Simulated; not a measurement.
# What AgI (model cell, started as NiAs type) distorts into

Aim: this structure of AgI (model cell, started as NiAs type) is to be tested for unstable modes, and one is followed downhill.

Program: an electronic-structure code. Level of theory: DFT PBEsol, scalar-relativistic, plane waves, PAW; PAW set soft_1. Results are calculated unless marked as measured.

The structure was built from a prototype and need not be the compound's stable phase.

### Step 1. The starting structure

The structure is hexagonal, space group P6_3/mmc (No. 194). Conventional cell: a = 4.419 Å, b = 4.419 Å, c = 6.411 Å, α = 90.00°, β = 90.00°, γ = 120.00°. Nearest to Ag lie 6 I at 3.01 Å and 2 Ag at 3.21 Å. I has 6 Ag at 3.01 Å nearest. Farther neighbours and most contacts between anions are not listed.

### Step 2. Response at finite wavevector

The cell comes from relaxations at this level that are not shown. Stability and thermal properties need the whole zone. Linear response on a 3×3×2 q mesh gives force constants as far as a supercell of that size would, and the tensors from the zone-centre run are typed in so that the long-range dipole term is interpolated apart.

The input, input.yaml:

```yaml
crystal:
  lattice:
    - [4.4190665194, -2.7759e-06, 0.0]
    - [-2.2095308556, 3.8270252548, 0.0]
    - [0.0, 0.0, 6.4111453525]
  atoms:
    - { symbol: Ag, position: [0.0, 0.0, 0.0] }
    - { symbol: Ag, position: [0.0, 0.0, 0.5] }
    - { symbol: I, position: [0.3333333333, 0.6666666667, 0.25] }
    - { symbol: I, position: [0.6666666667, 0.3333333333, 0.75] }
kpoints:
  mp_grid: { grid: [6, 6, 4] }
hamiltonian:
  xc: pbesol
  pseudopotentials: { kind: paw, paw: { folder: soft_1 }, xc_functional: pbe }
scf:
  occupations: { method: fixed }
output:
  eigenvalues: true
phonons:
  method: dfpt
  qmesh: [3, 3, 2]
  temperatures: { t_max: 1000, t_step: 50 }
  qpath:
    path:
      - [[0.0, 0.0, 0.0], [0.5, 0.0, 0.0], [0.33333333, 0.33333333, 0.0], [0.0, 0.0, 0.0], [0.0, 0.0, 0.5], [0.5, 0.0, 0.5], [0.33333333, 0.33333333, 0.5], [0.0, 0.0, 0.5]]
      - [[0.5, 0.0, 0.5], [0.5, 0.0, 0.0]]
      - [[0.33333333, 0.33333333, 0.5], [0.33333333, 0.33333333, 0.0]]
    npoints: 10
  non_analytic_term:
    high_frequency_dielectric_tensor: [[8.3391, 0.0, 0.0], [0.0, 8.3391, 0.0], [0.0, 0.0, 8.6927]]
    born_effective_charges:
      - { species: Ag, tensor: [[1.7067, 0.0, 0.0], [0.0, 1.7067, 0.0], [0.0, 0.0, 1.6776]] }
      - { species: Ag, tensor: [[1.7067, 0.0, 0.0], [0.0, 1.7067, 0.0], [0.0, 0.0, 1.6776]] }
      - { species: I, tensor: [[-1.7067, 0.0, 0.0], [0.0, -1.7067, 0.0], [0.0, 0.0, -1.6776]] }
      - { species: I, tensor: [[-1.7067, 0.0, 0.0], [0.0, -1.7067, 0.0], [0.0, 0.0, -1.6776]] }
    source: "zone-centre run at this cell"
```

Launch:

```bash
$ dft run input.yaml --threads 4 --pin off --max-ram 10240MiB --backend cpu --events-out ev --progress --plain --runs-dir out
```

Numbers of over 12 decimals in the logs are rounded to 6 here.

Output:

```text
Warning: phonons: the dynamical matrix that this run interpolates holds no multipole term above the dipole-dipole one, and a site of this crystal is no centre of inversion, so its interpolated transverse optical and acoustic branches and sound speeds can stay off near Gamma, and the density of states and the thermodynamics with them. What a run solves at a wave vector of phonons.qpoints, Gamma apart, where the deck admits one, is free of this, and under fd what a larger phonons.supercell samples
Engine: dft, aarch64-unknown-linux-gnu
Pseudopotentials: kind: paw
Pseudopotential: Ag, paw, valence charge 19, recommended cutoff 420 eV (normal), soft_1/Ag.paw
Pseudopotential: I, paw, valence charge 17, recommended cutoff 420 eV (normal), soft_1/I.paw
Functional definition: PBEsol
  exchange = pbesol_x
  correlation = pbesol_c
Crystal: 4 atoms, lattice volume = 108.424 Å³
Basis set: ecut = 420 eV, 2151 PW (Γ), exchange–correlation on 60×60×96 points (8 copies of the dense FFT grid, shifted against one another)
Bands: 44, of which v1, the nominal top of the filled ones, is band 36 counted from 1 (35 counted from 0)
Symmetry: 24 space group operations
k-points: 21 of 144
Non-local potential: Ag, projectors of the file, l = 0: 3, l = 1: 2, l = 2: 2, l = 3: 1
Non-local potential: I, projectors of the file, l = 0: 2, l = 1: 2, l = 2: 2, l = 3: 1
PAW form: soft (Blöchl's): semilocal exchange-correlation on the pseudo side does not see the compensation charge
PAW frozen core: Ag, regenerated for the run's functional, and the local potential with it (the file was generated under x = pbe(κ = 0.804, μ = 0.219515), c = pbe(β = 0.066725))
PAW frozen core: I, regenerated for the run's functional, and the local potential with it (the file was generated under x = pbe(κ = 0.804, μ = 0.219515), c = pbe(β = 0.066725))
PAW one-centre angular grid: Ag, 590 points (default); XC on 64 Gauss nodes
PAW one-centre angular grid: I, 590 points (default); XC on 64 Gauss nodes
Initial density: superposition of atomic densities (chi_scale 0.1, normalization cell, long waves kept (reshape's long-wave potential 0.00 eV rms))
Initial wavefunctions: pseudopotential atomic-orbital guess
Functional: x = pbesol(κ = 0.804, μ = 0.123457), c = pbesol(β = 0.046)
SCF iter   1: F=—  HF=-29911.440434 eV  |F-HF|=—  |Δ(HF+E_count)|=         —  Δρ=5.05e-2  dr2=4.57e0  ethr=3.10e-3  ⟨swp⟩=4.8  Hψ=2894  notcnv=0  defer=122
preconditioner: auto → Resta (q_TF=auto, 2.548 Å⁻¹)  ε∞=5.2  [insulator: Δε(μ)=0.190 eV  Ē_g=10.455 eV  n_scr=22 (ndim 8)  ℏωp=21.4 eV  f_vac=0.053  ε∞_Penn≈5.2]
SCF iter   2: F=—  HF=-29910.055955 eV  |F-HF|=—  |Δ(HF+E_count)|=    1.38e0  Δρ=1.51e-2  dr2=4.84e-1  ethr=3.10e-3  ⟨swp⟩=3.8  Hψ=1863  notcnv=0  defer=125
SCF iter   3: F=—  HF=-29909.925277 eV  |F-HF|=—  |Δ(HF+E_count)|=   1.31e-1  Δρ=5.13e-3  dr2=5.05e-2  ethr=6.72e-4  ⟨swp⟩=2.7  Hψ=1259  notcnv=0  defer=126
SCF iter   4: F=—  HF=-29909.925456 eV  |F-HF|=—  |Δ(HF+E_count)|=   1.79e-4  Δρ=1.40e-3  dr2=2.77e-3  ethr=7.02e-5  ⟨swp⟩=3.0  Hψ=1364  notcnv=0  defer=126
SCF iter   5: F=—  HF=-29909.926255 eV  |F-HF|=—  |Δ(HF+E_count)|=   7.99e-4  Δρ=3.91e-4  dr2=3.32e-4  ethr=3.85e-6  ⟨swp⟩=2.0  Hψ=1317  notcnv=0  defer=126
SCF iter   6: F=—  HF=-29909.926282 eV  |F-HF|=—  |Δ(HF+E_count)|=   2.67e-5  Δρ=1.54e-4  dr2=5.95e-5  ethr=4.61e-7  ⟨swp⟩=2.0  Hψ=1251  notcnv=0  defer=126
SCF iter   7: F=—  HF=-29909.926329 eV  |F-HF|=—  |Δ(HF+E_count)|=   4.78e-5  Δρ=3.23e-5  dr2=1.31e-6  ethr=8.26e-8  ⟨swp⟩=2.0  Hψ=1244  notcnv=0  defer=124
SCF iter   8: F=—  HF=-29909.926347 eV  |F-HF|=—  |Δ(HF+E_count)|=   1.74e-5  Δρ=6.35e-6  dr2=6.30e-8  ethr=1.82e-9  ⟨swp⟩=2.0  Hψ=1324  notcnv=0  defer=124
SCF iter   9: F=—  HF=-29909.926347 eV  |F-HF|=—  |Δ(HF+E_count)|=   3.60e-8  Δρ=1.52e-6  dr2=3.38e-9  ethr=8.75e-11  ⟨swp⟩=2.0  Hψ=1254  notcnv=0  defer=124
SCF iter  10: F=—  HF=-29909.926347 eV  |F-HF|=—  |Δ(HF+E_count)|=   3.09e-9  Δρ=3.27e-7  dr2=1.28e-10  ethr=4.69e-12  ⟨swp⟩=2.0  Hψ=1254  notcnv=0  defer=124
SCF iter  11: F=—  HF=-29909.926347 eV  |F-HF|=—  |Δ(HF+E_count)|=  4.37e-11  Δρ=1.48e-7  dr2=2.11e-11  ethr=1.00e-12  ⟨swp⟩=16.8  Hψ=6184  notcnv=0
SCF iter  12: F=-29909.926347 eV  HF=-29909.926347 eV  |F-HF|=7.28e-12  |Δ(HF+E_count)|=    0.00e0  Δρ=2.64e-8  dr2=7.28e-13  ethr=1.00e-12  ⟨swp⟩=5.8  Hψ=3771  notcnv=0
SCF 1 converged in 12 iterations: F = -29909.926347 eV  dr2 = 7.28e-13
  greatest PAW one-centre occupation: 1.001 electrons in one spin orbital (limit 2), on the Ag atom at site 0 (counted from 0), in its partial waves of l = 0
NSCF: frozen V_eff on 21 k-points
NSCF: frozen V_eff on 76 k-points
DFPT response loops at q = (0, 0, 0) (fractional): preconditioner auto → Resta (q_TF=auto, 2.548 Å⁻¹)  ε∞=9.5 (no band partly filled); β = 1.00, the filter's whole step (`scf.mixing.beta` (0.50) is not read by the response loops at its default; to damp them type it under 1.00, their step now; it binds the ground state too); Broyden in place of MSR1
NSCF: frozen V_eff on 152 k-points
DFPT response loops at q = (0, 0, -0.5) (fractional): mixed as the last ones told, above
NSCF: frozen V_eff on 288 k-points
DFPT response loops at q = (0, 0.333333, 0) (fractional): mixed as the last ones told, above
NSCF: frozen V_eff on 288 k-points
DFPT response loops at q = (0, 0.333333, -0.5) (fractional): mixed as the last ones told, above
NSCF: frozen V_eff on 288 k-points
DFPT response loops at q = (0.333333, 0.333333, 0) (fractional): mixed as the last ones told, above
NSCF: frozen V_eff on 288 k-points
DFPT response loops at q = (0.333333, 0.333333, -0.5) (fractional): mixed as the last ones told, above
SCF converged after 12 iterations
Free energy (F): -29909.926347 eV
Harris-Foulkes:  -29909.926347 eV  (|F-HF|=7.28e-12)
Internal energy: -29909.926347 eV  (E = F + TS)
E sigma→0 (E₀):  -29909.926347 eV
Fermi energy:    10.100089 eV
--- Per-component energies (eV) ---
  E_band       = -1336.652652
  E_kinetic    = 1256.544186
  E_local      = -9417.062068  (includes V_loc(G=0)·N_el)
  E_nonlocal   = 306.763287
  E_hartree    = 4399.339714
  E_xc         = -528.579336
  E_vxc        = -620.973762  (∫ρ·V_xc dr)
  E_paw        = -17185.822713  (= ΣΔE_a)
  E_vpaw       = -1660.599520  (= ΣTr[D̂ρ^β])
  E_aug_tail   = -0.004261  (compensation charges beyond the density's cutoff)
  E_ewald      = -8742.574907
  E_core_change = 1.469752  (= ΣΔE_core)
  E_smearing   = -0.000000  (= −TS)
  E_closure    = -0.000000  (closes the sum)
  Σ components = -29909.926347   (vs F -29909.926347, Δ=0.00e0)
--- Band table (eV; the first three rows and the last of 21) ---
  k-point 0: bands = [... 32 lower, 8.3613, 9.1105, 9.9299, 9.9299, 10.7622, 12.6388, 15.3303, 15.3303, ... 4 higher]
  k-point 1: bands = [... 32 lower, 8.7419, 8.7419, 9.7845, 9.7845, 11.7351, 12.8406, 15.3875, 15.3875, ... 4 higher]
  k-point 2: bands = [... 32 lower, 9.3541, 9.3541, 9.3541, 9.3541, 12.7561, 12.7561, 15.7408, 15.7408, ... 4 higher]
  k-point 20: bands = [... 32 lower, 7.4315, 7.4315, 10.0086, 10.0086, 13.6776, 13.6776, 14.4958, 14.4958, ... 4 higher]
--- Phonons (Γ-DFPT): 4 representative perturbations + reference (Σ response iterations 13) ---
  ASR residual: 1.114e-4 → 0.000e0 eV/Å²; symmetrization residual: 4.824e-5 eV/Å²
  ASR residual per site (eV/Å²): 1.11e-4 1.11e-4 6.05e-5 6.05e-5
  Γ frequencies (cm⁻¹): 0.00 0.00 0.00 27.14 50.03 50.03 64.81 64.81 64.89 69.55 69.55 109.88
--- Phonons (arbitrary-q DFPT): 6 irreducible q on the 3×3×2 mesh ---
  q = [0.0000, 0.0000, 0.0000] (star 1, of the zone-centre solve; hermiticity 3.13e-5, symmetrization 2.74e-6): -0.00 -0.00 0.00 27.14 50.03 50.03 64.81 64.81 64.89 69.55 69.55 109.88
  q = [0.0000, 0.0000, -0.5000] (star 1, 4 solved perturbations in 181 linear systems a pass and spin channel, the states on 76 of 144 k-point pairs; hermiticity 1.04e-5, symmetrization 1.48e-6): 27.52 27.52 27.52 27.52 53.05 53.05 69.95 69.95 69.95 69.95 91.90 91.90
  q = [0.0000, 0.3333, 0.0000] (star 6, 6 solved perturbations in 651 linear systems a pass and spin channel, the states on 144 of 144 k-point pairs; hermiticity 1.03e-5, symmetrization 1.37e-5): 20.77 23.01 24.05 45.32 46.64 50.30 54.35 71.51 93.21 96.76 102.40 107.65
  q = [0.0000, 0.3333, -0.5000] (star 6, 6 solved perturbations in 651 linear systems a pass and spin channel, the states on 144 of 144 k-point pairs; hermiticity 1.36e-5, symmetrization 5.66e-6): 13.80 13.80 35.62 35.62 64.08 64.08 70.05 70.05 79.15 79.15 106.57 106.57
  q = [0.3333, 0.3333, 0.0000] (star 2, 4 solved perturbations in 316 linear systems a pass and spin channel, the states on 144 of 144 k-point pairs; hermiticity 2.08e-5, symmetrization 3.12e-6): -31.60 30.18 49.07 49.07 59.45 59.45 82.04 82.04 93.59 94.44 94.44 107.41
  q = [0.3333, 0.3333, -0.5000] (star 2, 4 solved perturbations in 316 linear systems a pass and spin channel, the states on 144 of 144 k-point pairs; hermiticity 1.89e-5, symmetrization 3.88e-6): 16.67 16.67 29.40 29.40 43.05 43.05 72.78 72.78 101.89 101.89 110.05 110.05
  sum rule: each row above includes the acoustic sum rule's correction from the zone centre's row sums; it moved no ω² by more than (0.53 cm⁻¹)²
  mesh force constants: q→R imaginary residual 0.00e0; ASR residual 1.114e-4 → 0.000e0 eV/Å²; symmetrization residual 3.553e-15 eV/Å²
  interpolated dispersion: 94 rows × 12 modes
  density of states and harmonic sums: on the 18×18×10 q-mesh, interpolated from the force constants of a 3×3×2 supercell (with the dipole–dipole term of supplied tensors)
  largest difference from the sums on the solved wave vectors: F 6.84e-2 eV, S 8.45e-5 and C_V 1.76e-5 eV/K
  zero-point energy: 0.045546 eV/cell   skipped modes (ω ≤ 0): 94, of them read as no rigid motion or as one in doubt: 91 (4.639e-1 modes/cell left out, lowest -31.60 cm⁻¹)   left out of the sums: 3.87e-2 of the cell's modes: C_V's classical limit lies that fraction below 3 k_B per atom; for a crystal, a wire or a layer, F and S can be off by more, and a phonons.interpolated_qmesh denser along its periods is the remedy for the sampling
```

It took 5.3 min on 4 threads of Arm Neoverse V2, shared host; peak memory 1.8 GiB; 21 min of CPU time.

In the SCF lines HF is the Harris–Foulkes energy and dr2 the Hartree energy of the density residual, in eV; the loop may stop once dr2 is under the threshold and the program's other checks hold. Hψ counts applications of the Hamiltonian.

This step gave:

| Quantity | Value |
| --- | --- |
| gap on the k-mesh | 0.6621 eV |
| volume per atom | 27.11 Å³ |
| sum-rule residual before enforcement | 1.11e-4 eV/Å² |
| lowest frequency on the path | -31.60 cm⁻¹ |
| point group | 6/mmm |
| highest frequency on the path or at a solved wavevector | 115.1 cm⁻¹ |
| highest optical mode at the zone centre (no LO-TO term) | 109.9 cm⁻¹ |
| lowest optical zone-centre mode | 27.14 cm⁻¹ |
| lowest mode on the q mesh (acoustic modes at Γ apart) | -31.6 cm⁻¹ |

Frequencies (cm⁻¹) solved at each irreducible wavevector; negative means imaginary. Frequencies by wavevector, by row:

| q in reciprocal lattice units | star | mode 1 | mode 2 | mode 3 | mode 4 | mode 10 | mode 11 | mode 12 |
| --- | --- | --- | --- | --- | --- | --- | --- | --- |
| 0 0 0 | 1 | 0 | 0 | 0 | 27.1 | 69.5 | 69.5 | 109.9 |
| 0 0 -0.5 | 1 | 27.5 | 27.5 | 27.5 | 27.5 | 70 | 91.9 | 91.9 |
| 0 0.3333 0 | 6 | 20.8 | 23 | 24.1 | 45.3 | 96.8 | 102.4 | 107.7 |
| 0 0.3333 -0.5 | 6 | 13.8 | 13.8 | 35.6 | 35.6 | 79.2 | 106.6 | 106.6 |
| 0.3333 0.3333 0 | 2 | -31.6 | 30.2 | 49.1 | 49.1 | 94.4 | 94.4 | 107.4 |
| 0.3333 0.3333 -0.5 | 2 | 16.7 | 16.7 | 29.4 | 29.4 | 101.9 | 110 | 110 |

Interpolated from a 3×3×2 q mesh, with the LO-TO term (at Γ the limit along the path; where Γ stands inside the path, tables give the limit on arrival). The phonon branches at the labelled points (cm⁻¹):

| point | branch 1 | branch 2 | branch 3 | branch 4 | branch 9 | branch 10 | branch 11 | branch 12 |
| --- | --- | --- | --- | --- | --- | --- | --- | --- |
| Γ | 0 | 0 | 0 | 27 | 65 | 70 | 101 | 110 |
| halfway | 18 | 20 | 34 | 38 | 88 | 90 | 106 | 106 |
| M | -14 | 27 | 28 | 44 | 97 | 98 | 105 | 107 |
| halfway | -28 | 28 | 42 | 48 | 93 | 98 | 102 | 107 |
| K | -32 | 30 | 49 | 49 | 94 | 94 | 94 | 107 |
| halfway | 16 | 22 | 26 | 42 | 76 | 99 | 104 | 106 |
| Γ | 0 | 0 | 0 | 27 | 65 | 70 | 101 | 110 |
| halfway | 13 | 13 | 32 | 42 | 70 | 70 | 80 | 105 |
| A | 28 | 28 | 28 | 28 | 70 | 70 | 92 | 92 |
| halfway | 17 | 17 | 32 | 32 | 76 | 76 | 99 | 99 |
| L | 15 | 15 | 39 | 39 | 82 | 82 | 114 | 114 |
| halfway | 15 | 15 | 35 | 35 | 93 | 93 | 113 | 113 |
| H | 17 | 17 | 29 | 29 | 102 | 102 | 110 | 110 |
| halfway | 15 | 15 | 32 | 32 | 85 | 85 | 101 | 101 |
| A | 28 | 28 | 28 | 28 | 70 | 70 | 92 | 92 |
| jump to L | 15 | 15 | 39 | 39 | 82 | 82 | 114 | 114 |
| halfway | -15 | 28 | 33 | 43 | 82 | 94 | 109 | 114 |
| M | -14 | 27 | 28 | 44 | 97 | 98 | 105 | 107 |
| jump to H | 17 | 17 | 29 | 29 | 102 | 102 | 110 | 110 |
| halfway | -23 | 28 | 44 | 44 | 96 | 105 | 105 | 106 |
| K | -32 | 30 | 49 | 49 | 94 | 94 | 94 | 107 |

Symmetry leaves 6 wavevectors to solve. The lowest mode among them, the acoustic zeros apart, lies at q = (0.333, 0.333, 0) and is imaginary, 31.6i cm⁻¹, so the energy falls along it.

### Step 3. The mode frozen in, largest atomic shift 0 Å

The mode followed lies at q = (0.333, 0.333, 0) with frequency 31.6i cm⁻¹, the softest among the wavevectors solved. At small amplitude the distorted cell has space group no. 176 by a symmetry search on the positions. The undistorted cell that holds it gives the zero of energy on the same k mesh.

System of this step: AgI (model cell, started as NiAs type). The structure is hexagonal, space group P6_3/mmc (No. 194). The conventional cell has a = 4.419 Å, b = 4.419 Å, c = 6.411 Å, α = 90.00°, β = 90.00°, γ = 120.00°. Nearest to Ag lie 6 I at 3.01 Å and 2 Ag at 3.21 Å. Nearest to I lie 6 Ag at 3.01 Å. Farther neighbours and most contacts between anions are not listed.

The input, input.yaml:

```yaml
crystal:
  lattice:
    - [0.0, 0.0, -6.4111453525]
    - [-4.8081e-06, -7.6540477336, 0.0]
    - [-6.628597375, 3.8270280307, 0.0]
  atoms:
    - { symbol: Ag, position: [1.0, 0.3333333333, 0.6666666667] }
    - { symbol: Ag, position: [1.0, 0.0, 0.0] }
    - { symbol: Ag, position: [1.0, 0.6666666667, 0.3333333333] }
    - { symbol: Ag, position: [0.5, 0.6666666667, 0.3333333333] }
    - { symbol: Ag, position: [0.5, 0.3333333333, 0.6666666667] }
    - { symbol: Ag, position: [0.5, 1.0, 1.0] }
    - { symbol: I, position: [0.75, 0.3333333333, 0.3333333333] }
    - { symbol: I, position: [0.75, 1.0, 0.6666666667] }
    - { symbol: I, position: [0.75, 0.6666666667, 0.0] }
    - { symbol: I, position: [0.25, 0.3333333333, 1.0] }
    - { symbol: I, position: [0.25, 1.0, 0.3333333333] }
    - { symbol: I, position: [0.25, 0.6666666667, 0.6666666667] }
kpoints:
  mp_grid: { grid: [4, 6, 6] }
hamiltonian:
  xc: pbesol
  pseudopotentials: { kind: paw, paw: { folder: soft_1 }, xc_functional: pbe }
scf:
  occupations: { method: gaussian, width: 0.02 }
output:
  forces: true
  stress: true
  eigenvalues: true
```

Output:

```text
[...]
Crystal: 12 atoms, lattice volume = 325.273 Å³
Basis set: ecut = 420 eV, 6375 PW (Γ), exchange–correlation on 90×108×108 points (8 copies of the dense FFT grid, shifted against one another)
Bands: 130, of which v1, the nominal top of the filled ones, is band 108 counted from 1 (107 counted from 0)
Symmetry: 72 space group operations
[...]
k-points: 21 of 144
[...]
k-point 0: bands = [... 104 lower, 8.3739, 9.1095, 9.9290, 9.9290, 10.7618, 11.7861, 11.7861, 12.6386, ... 13 higher]
  k-point 1: bands = [... 104 lower, 8.8966, 9.2009, 9.6677, 9.8657, 11.3271, 11.9756, 11.9900, 13.0312, ... 13 higher]
  k-point 2: bands = [... 104 lower, 9.2798, 9.3765, 9.6117, 9.6702, 12.3846, 12.5172, 12.5407, 13.4621, ... 13 higher]
  k-point 20: bands = [... 104 lower, 8.8796, 8.8796, 8.8796, 8.8796, 12.6022, 12.6022, 12.6022, 12.6022, ... 13 higher]
[key lines of the parts left out:]
SCF converged after 9 iterations
Free energy (F): -89729.787376 eV
Fermi energy:    10.430783 eV
P = ⅓ Tr σ = -0.0142 GPa (-0.142 kbar)
```

Wall time 13 s (4 threads); peak memory 1.4 GiB; 52 s of CPU time.

Numbers from this step:

```yaml
pressure: -0.01424 GPa
gap_on_the_k_mesh: 0.6628 eV
energy_from_the_undistorted_cell: 0 meV/atom
```

At this level the gap is 0.66 eV on the k-mesh of the self-consistent run, which can miss the band edges.

### Step 4. The mode frozen in, largest atomic shift 0.14 Å

The atoms are moved along the unstable eigenvector, the largest shift by 0.14 Å, with the cell fixed.

input.yaml, the sections that differ from step 3:

```yaml
crystal:
  lattice:
    - [0.0, 0.0, -6.4111453525]
    - [-4.8081e-06, -7.6540477336, 0.0]
    - [-6.628597375, 3.8270280307, 0.0]
  atoms:
    - { symbol: Ag, position: [1.0000002446, 0.3333333333, 0.6666666667] }
    - { symbol: Ag, position: [0.9781630282, 0.0, 7.85e-08] }
    - { symbol: Ag, position: [1.0218367272, 0.6666666667, 0.3333332548] }
    - { symbol: Ag, position: [0.4781632728, 0.6666666667, 0.3333332548] }
    - { symbol: Ag, position: [0.4999997554, 0.3333333333, 0.6666666667] }
    - { symbol: Ag, position: [0.5218361796, 1.0, 1.0000000785] }
    - { symbol: I, position: [0.75, 0.3441975092, 0.3387655125] }
    - { symbol: I, position: [0.75, 0.9945676092, 0.6558025003] }
    - { symbol: I, position: [0.75, 0.6612346845, 0.0054321843] }
    - { symbol: I, position: [0.25, 0.3224691574, 0.9945680033] }
    - { symbol: I, position: [0.25, 1.0054323908, 0.3279015577] }
    - { symbol: I, position: [0.25, 0.6720986488, 0.6775308331] }
# kpoints, hamiltonian, scf, output: as in step 3
```

Output:

```text
[...]
k-point 0: bands = [... 104 lower, 8.4056, 9.0962, 9.9171, 9.9171, 10.7532, 11.7848, 11.8235, 12.5763, ... 13 higher]
  k-point 1: bands = [... 104 lower, 8.8647, 9.2014, 9.6557, 9.8526, 11.3163, 11.9809, 12.0176, 12.9424, ... 13 higher]
  k-point 2: bands = [... 104 lower, 9.2700, 9.4031, 9.5689, 9.6585, 12.3609, 12.5255, 12.5552, 13.3095, ... 13 higher]
  k-point 23: bands = [... 104 lower, 8.9100, 8.9100, 8.9250, 8.9250, 12.4302, 12.4302, 12.6016, 12.6016, ... 13 higher]
[key lines of the parts left out:]
SCF converged after 10 iterations
Free energy (F): -89729.800132 eV
Fermi energy:    10.408880 eV
P = ⅓ Tr σ = 0.0141 GPa (0.141 kbar)
```

The job ended after 19 s (4 threads; peak memory 1.4 GiB; 72 s of CPU time).

Numbers from this step:

```yaml
pressure: 0.01414 GPa
gap_on_the_k_mesh: 0.6893 eV
energy_from_the_undistorted_cell: -1.063 meV/atom
```

The energy, extrapolated to zero smearing, is -1.06 meV/atom against the undistorted cell.

The run ends at a pressure of 0.01 GPa, with forces up to 0.028 eV/Å.

[end of part 1 of 2]

[Logs are printed without paths, hosts, clocks, repeated set-up lines and the standing remarks that a program may print on its own settings, such as how far it seeks lower states.]

[Hosts, paths, dates, database ids (printed as entryN), source tags and the programs' standing remarks are cut or masked in the printed files.]
